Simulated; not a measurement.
**Al(100) / 2 layers Fe(100) / Al(100): conductance against the set of pseudopotentials**

Wanted: the least effort in the set of pseudopotentials that serves for the transmission of Al(100) / 2 layers Fe(100) / Al(100).

Calculated with an electronic-structure code; plane-wave DFT, PBE, JTH PAW files, collinear spin; ballistic transport by layer matching (Landauer), zero bias, in the first sound run; inputs show where later runs differ.

This is a report of a sequence of runs, with most program output left out.

### 1. Starting point

The cell holds 10 atoms: 8 Al and 2 Fe. Cell: a = 2.862 Å, b = 2.862 Å, c = 19.067 Å, α = 90.0°, β = 90.0°, γ = 90.0°. It derives from Al and Fe. Regions: lead, 8 atoms (8 Al); films, 2 atoms (2 Fe). The structure is stacked along c, and the current runs across the ab planes.

### 2. Rung 1

This rung of a ladder sets the set of pseudopotentials to jth, with a cutoff of 1320 eV. Energies from -0.27 to 0.27 eV in steps of 0.036 eV cover the slope of the Fermi function at 300 K, so the program can form a conductance.

Input file input.yaml:

```yaml
crystal:
  lattice:
    - [2.862347037, 0.0, 0.0]
    - [0.0, 2.862347037, 0.0]
    - [0.0, 0.0, 19.0667040112]
  atoms:
    - { symbol: Al, position: [0.0, 0.0, 0.0530764258] }
    - { symbol: Al, position: [0.5, 0.5, 0.1592292773] }
    - { symbol: Al, position: [0.0, 0.0, 0.2653821288] }
    - { symbol: Al, position: [0.5, 0.5, 0.3715349803] }
    - { symbol: Fe, position: [0.0, 0.0, 0.4623057031], spin: 3.0 }
    - { symbol: Fe, position: [0.5, 0.5, 0.5376942969], spin: 3.0 }
    - { symbol: Al, position: [0.0, 0.0, 0.6284650197] }
    - { symbol: Al, position: [0.5, 0.5, 0.7346178712] }
    - { symbol: Al, position: [0.0, 0.0, 0.8407707227] }
    - { symbol: Al, position: [0.5, 0.5, 0.9469235742] }
magnetization:
  spin_polarized: true
kpoints:
  mp_grid: { grid: [11, 11, 2] }
hamiltonian:
  xc: pbe
  pseudopotentials: { kind: paw, source: jth }
scf:
  occupations: { method: fermi_dirac, width: 0.1 }
output:
  transmission:
    leads: [[0, 1]]
    kmesh: [16, 16]
    e_range: [-0.27, 0.27]
    de: 0.036
```

The run is started by

```
$ dft run input.yaml --threads 4 --pin off --max-ram 8192MiB --backend cpu --events-out ev --progress --plain --runs-dir out
```

The job ended after 12 min (4 threads of Arm Neoverse V2, shared host; peak memory 2.5 GiB; 45 min of CPU time).

This step gave:

| Quantity | Value |
| --- | --- |
| free energy | -13260.0289 eV |
| energy at zero smearing | -13259.9320 eV |
| Fermi energy | 9.580 eV |
| magnetization | 3.997 μB |
| absolute magnetization | 4.694 μB |
| cell area | 8.193 Å² |
| step of the lead's potential | 12.6 meV |
| ballistic conductance of the lead | 1.44e15 S/m² |
| estimated errors of the lead's conductance | 0, 12, 0.1 % (band edges, k-mesh, distance from neutral) |
| lead conductance per cell | 1.528 G₀ |
| conductance of the junction | 5.23e14 S/m² |
| junction conductance per cell | 0.5525 G₀ |
| estimated errors of the junction's conductance | 0.1, 0.1, 17.8, 5.8, 0.3 % (energy step, band edges, k-mesh, leads' steps, distance from neutral) |
| area resistance that the stack adds (contact term taken off, spin by spin) | 1.205 fΩ m² |

Per spin. Table of transmission, zone mean by energy, zero at the Fermi level:

| energy (eV) | T up | T down |
| --- | --- | --- |
| -0.270 | 0.578 | 0.582 |
| -0.234 | 0.587 | 0.554 |
| -0.198 | 0.582 | 0.543 |
| -0.162 | 0.576 | 0.554 |
| -0.126 | 0.571 | 0.546 |
| -0.090 | 0.576 | 0.516 |
| -0.054 | 0.572 | 0.479 |
| -0.018 | 0.595 | 0.471 |
| 0.018 | 0.645 | 0.517 |
| 0.054 | 0.642 | 0.471 |
| 0.090 | 0.650 | 0.462 |
| 0.126 | 0.678 | 0.484 |
| 0.162 | 0.678 | 0.490 |
| 0.198 | 0.685 | 0.518 |
| 0.234 | 0.708 | 0.496 |
| 0.270 | 0.734 | 0.473 |

Per spin. Open channels, zone mean against energy, zero at the Fermi level:

| energy (eV) | lead up | lead down |
| --- | --- | --- |
| -0.270 | 1.54 | 1.57 |
| -0.234 | 1.54 | 1.54 |
| -0.198 | 1.57 | 1.54 |
| -0.162 | 1.63 | 1.60 |
| -0.126 | 1.57 | 1.57 |
| -0.090 | 1.57 | 1.57 |
| -0.054 | 1.50 | 1.50 |
| -0.018 | 1.47 | 1.50 |
| 0.018 | 1.54 | 1.54 |
| 0.054 | 1.54 | 1.54 |
| 0.090 | 1.57 | 1.57 |
| 0.126 | 1.64 | 1.64 |
| 0.162 | 1.67 | 1.68 |
| 0.198 | 1.67 | 1.67 |
| 0.234 | 1.73 | 1.70 |
| 0.270 | 1.78 | 1.78 |

Transmission over k1 and k2. At -0.0180 eV from the Fermi level (the log's summary may quote the solved energy on the other side of it), spin up.

Values, 16 rows by 16 columns:
```
0.00 1.70 0.41 1.22 1.21 1.12 0.80 0.86 1.01 0.86 0.80 1.12 1.21 1.22 0.41 1.70
1.68 0.41 0.92 0.13 0.64 0.16 0.28 0.00 0.00 0.00 0.28 0.16 0.64 0.13 0.92 0.41
1.45 1.22 0.13 0.35 0.11 0.82 0.00 0.01 0.00 0.01 0.00 0.82 0.11 0.35 0.13 1.22
1.27 1.21 0.64 0.11 0.03 0.00 0.32 0.63 0.77 0.63 0.32 0.00 0.03 0.11 0.64 1.21
1.12 1.12 0.16 0.82 0.00 0.40 0.57 0.73 0.80 0.73 0.57 0.40 0.00 0.82 0.16 1.12
0.68 0.80 0.28 0.00 0.32 0.57 0.69 0.81 0.86 0.81 0.69 0.57 0.32 0.00 0.28 0.80
0.03 0.86 0.00 0.01 0.63 0.73 0.81 0.89 0.93 0.89 0.81 0.73 0.63 0.01 0.00 0.86
0.22 1.01 0.00 0.00 0.77 0.80 0.86 0.93 0.95 0.93 0.86 0.80 0.77 0.00 0.00 1.01
0.03 0.86 0.00 0.01 0.63 0.73 0.81 0.89 0.93 0.89 0.81 0.73 0.63 0.01 0.00 0.86
0.68 0.80 0.28 0.00 0.32 0.57 0.69 0.81 0.86 0.81 0.69 0.57 0.32 0.00 0.28 0.80
1.12 1.12 0.16 0.82 0.00 0.40 0.57 0.73 0.80 0.73 0.57 0.40 0.00 0.82 0.16 1.12
1.27 1.21 0.64 0.11 0.03 0.00 0.32 0.63 0.77 0.63 0.32 0.00 0.03 0.11 0.64 1.21
1.45 1.22 0.13 0.35 0.11 0.82 0.00 0.01 0.00 0.01 0.00 0.82 0.11 0.35 0.13 1.22
1.68 0.41 0.92 0.13 0.64 0.16 0.28 0.00 0.00 0.00 0.28 0.16 0.64 0.13 0.92 0.41
0.00 1.70 0.41 1.22 1.21 1.12 0.80 0.86 1.01 0.86 0.80 1.12 1.21 1.22 0.41 1.70
2.00 0.00 1.68 1.45 1.27 1.12 0.68 0.03 0.22 0.03 0.68 1.12 1.27 1.45 1.68 0.00
```
Columns: k1 (b1) from -0.5 to 0.438; rows upwards: k2 (b2) from -0.5 to 0.438.

The lead's potential steps by 13 meV from period to period, small in itself. The program estimates the junction's conductance to 18 % from the k-mesh, 0.3 % from the leads' distance from neutral and 5.8 % from their steps.

By hand: 1/G − 1/G_lead = 1/0.5225 − 1/1.445 = 1.22 fΩ m² with G in 10¹⁵ S/m².

### 3. Rung 2, cutoff 1224.51 eV

This rung of a ladder sets the set of pseudopotentials to nc-default, with a cutoff of 1224.51 eV.

This step: plane-wave DFT, PBE, norm-conserving files, collinear spin; ballistic transport by layer matching (Landauer), zero bias.

Edit input.yaml of step 2 so:

```diff
@@ -22,3 +22,3 @@
   xc: pbe
-  pseudopotentials: { kind: paw, source: jth }
+  pseudopotentials: { kind: nc }
 scf:
```

The job ended after 10 min (4 threads; peak memory 2.1 GiB).

Numbers from this step:

```yaml
free_energy: -8416.2813 eV
energy_at_zero_smearing: -8416.1836 eV
fermi_energy: 9.335 eV
magnetization: 3.975 μB
absolute_magnetization: 4.670 μB
step_of_the_lead_s_potential: 13.9 meV
ballistic_conductance_of_the_lead: 1.45e15 S/m²
lead_conductance_per_cell: 1.529 G₀
conductance_of_the_junction: 5.17e14 S/m²
junction_conductance_per_cell: 0.5470 G₀
estimated_errors_of_the_junction_s_conductance: 0.1, 0, 17.9, 6.7, 0.3 % (energy step, band edges, k-mesh, leads' steps, distance from neutral)
area_resistance_that_the_stack_adds_contact_term_taken_off_spin_by_spin: 1.223 fΩ m²
```

The conductance of the junction is 5.2e14 S/m², 1.00 % under the 5.2e14 S/m² of the last finished run, within the error estimates, leads' steps apart, of 18 and 18 %.

### 4. Rung 3, cutoff 1224.51 eV

This rung of a ladder sets the set of pseudopotentials to nc-standard, with a cutoff of 1224.51 eV.

This step: plane-wave DFT, PBE, norm-conserving files (standard), collinear spin; ballistic transport by layer matching (Landauer), zero bias.

Edit input.yaml of step 3 so:

```diff
@@ -22,3 +22,3 @@
   xc: pbe
-  pseudopotentials: { kind: nc }
+  pseudopotentials: { kind: nc, accuracy: standard }
 scf:
```

Wall time 10 min (4 threads); peak memory 2.1 GiB.

Numbers from this step:

* free energy: -7326.1894 eV
* energy at zero smearing: -7326.0931 eV
* Fermi energy: 9.355 eV
* magnetization: 4.261 μB
* absolute magnetization: 5.045 μB
* step of the lead's potential: 15.5 meV
* ballistic conductance of the lead: 1.44e15 S/m²
* estimated errors of the lead's conductance: 0, 12.1, 0 % (band edges, k-mesh, distance from neutral)
* lead conductance per cell: 1.526 G₀
* conductance of the junction: 5.41e14 S/m²
* junction conductance per cell: 0.5722 G₀
* estimated errors of the junction's conductance: 0, 0, 18.4, 5.9, 0 % (energy step, band edges, k-mesh, leads' steps, distance from neutral)
* area resistance that the stack adds (contact term taken off, spin by spin): 1.132 fΩ m²

The conductance of the junction is 5.4e14 S/m², 4.6 % over the 5.2e14 S/m² of the last finished run, within the error estimates, leads' steps apart, of 18 and 18 %.

### 5. Rung 4, cutoff 900 eV

This rung of a ladder sets the set of pseudopotentials to dft, with a cutoff of 900 eV.

This step: plane-wave DFT, PBE, PAW files, collinear spin; ballistic transport by layer matching (Landauer), zero bias.

Edit input.yaml of step 4 so:

```diff
@@ -22,3 +22,3 @@
   xc: pbe
-  pseudopotentials: { kind: nc, accuracy: standard }
+  pseudopotentials: { kind: paw, source: dft }
 scf:
```

Wall time 4.5 min (4 threads); peak memory 2.3 GiB; 17 min of CPU time.

This step gave:

```yaml
free_energy: -28414.6424 eV
energy_at_zero_smearing: -28414.5459 eV
fermi_energy: 11.16 eV
magnetization: 3.974 μB
absolute_magnetization: 4.665 μB
step_of_the_lead_s_potential: 15.1 meV
lead_conductance_per_cell: 1.528 G₀
conductance_of_the_junction: 5.24e14 S/m²
junction_conductance_per_cell: 0.5545 G₀
estimated_errors_of_the_junction_s_conductance: 0.3, 0, 17.7, 6.2, 0.1 % (energy step, band edges, k-mesh, leads' steps, distance from neutral)
area_resistance_that_the_stack_adds_contact_term_taken_off_spin_by_spin: 1.2 fΩ m²
```

The conductance of the junction is 5.2e14 S/m², 3.1 % under the 5.4e14 S/m² of the last finished run, within the error estimates, leads' steps apart, of 18 and 18 %.

### 6. Cost and result by level

Times are for 4 threads of Arm Neoverse V2, shared host. The runs compared:

| no. | rung | conductance of the junction (S/m²) | area resistance that the stack adds (contact term taken off, spin by spin) (fΩ m²) | time | memory (GiB) |
| --- | --- | --- | --- | --- | --- |
| 1 | jth | 5.23e14 | 1.205 | 12 min | 2.5 |
| 2 | nc-default | 5.17e14 | 1.223 | 10 min | 2.1 |
| 3 | nc-standard | 5.41e14 | 1.132 | 10 min | 2.1 |
| 4 | dft | 5.24e14 | 1.2 | 4.5 min | 2.3 |

The runs together, line t_junction_0_up. Table of t_junction_0_up by energy, zero at the Fermi level:

| energy (eV) | jth | nc-default | nc-standard | dft |
| --- | --- | --- | --- | --- |
| -0.270 | 0.578 | 0.579 | 0.599 | 0.581 |
| -0.234 | 0.587 | 0.585 | 0.599 | 0.587 |
| -0.198 | 0.582 | 0.588 | 0.610 | 0.588 |
| -0.162 | 0.576 | 0.578 | 0.622 | 0.579 |
| -0.126 | 0.571 | 0.570 | 0.636 | 0.571 |
| -0.090 | 0.576 | 0.574 | 0.645 | 0.575 |
| -0.054 | 0.572 | 0.569 | 0.620 | 0.572 |
| -0.018 | 0.595 | 0.591 | 0.626 | 0.592 |
| 0.018 | 0.645 | 0.644 | 0.674 | 0.645 |
| 0.054 | 0.642 | 0.643 | 0.685 | 0.646 |
| 0.090 | 0.650 | 0.647 | 0.673 | 0.649 |
| 0.126 | 0.678 | 0.675 | 0.688 | 0.675 |
| 0.162 | 0.678 | 0.684 | 0.711 | 0.684 |
| 0.198 | 0.685 | 0.683 | 0.731 | 0.685 |
| 0.234 | 0.708 | 0.704 | 0.774 | 0.706 |
| 0.270 | 0.734 | 0.729 | 0.773 | 0.730 |

### 7. Results

| Item | Value |
| --- | --- |
| conductance, set of pseudopotentials jth | 0.5225×10¹⁵ S/m² |
| conductance, set of pseudopotentials nc-default | 0.5173×10¹⁵ S/m² |
| conductance, set of pseudopotentials nc-standard | 0.5412×10¹⁵ S/m² |
| conductance, set of pseudopotentials dft | 0.5244×10¹⁵ S/m² |

**Reading.** Over the ladder the conductance spans 4.6 %. The choices span 4.6 % in the conductance and a factor of 2.5 in time; none of them is the reference. One magnetic start was tried, and the two spins conduct in parallel without mixing. The program's error estimate for the conductance, leads' steps apart, is near 18 %.

[Logs are printed without paths, hosts, clocks, repeated set-up lines and the standing remarks that a program may print on its own settings, such as how far it seeks lower states.]

[Hosts, paths, dates, database ids (printed as entryN), source tags and the programs' standing remarks are cut or masked in the printed files.]
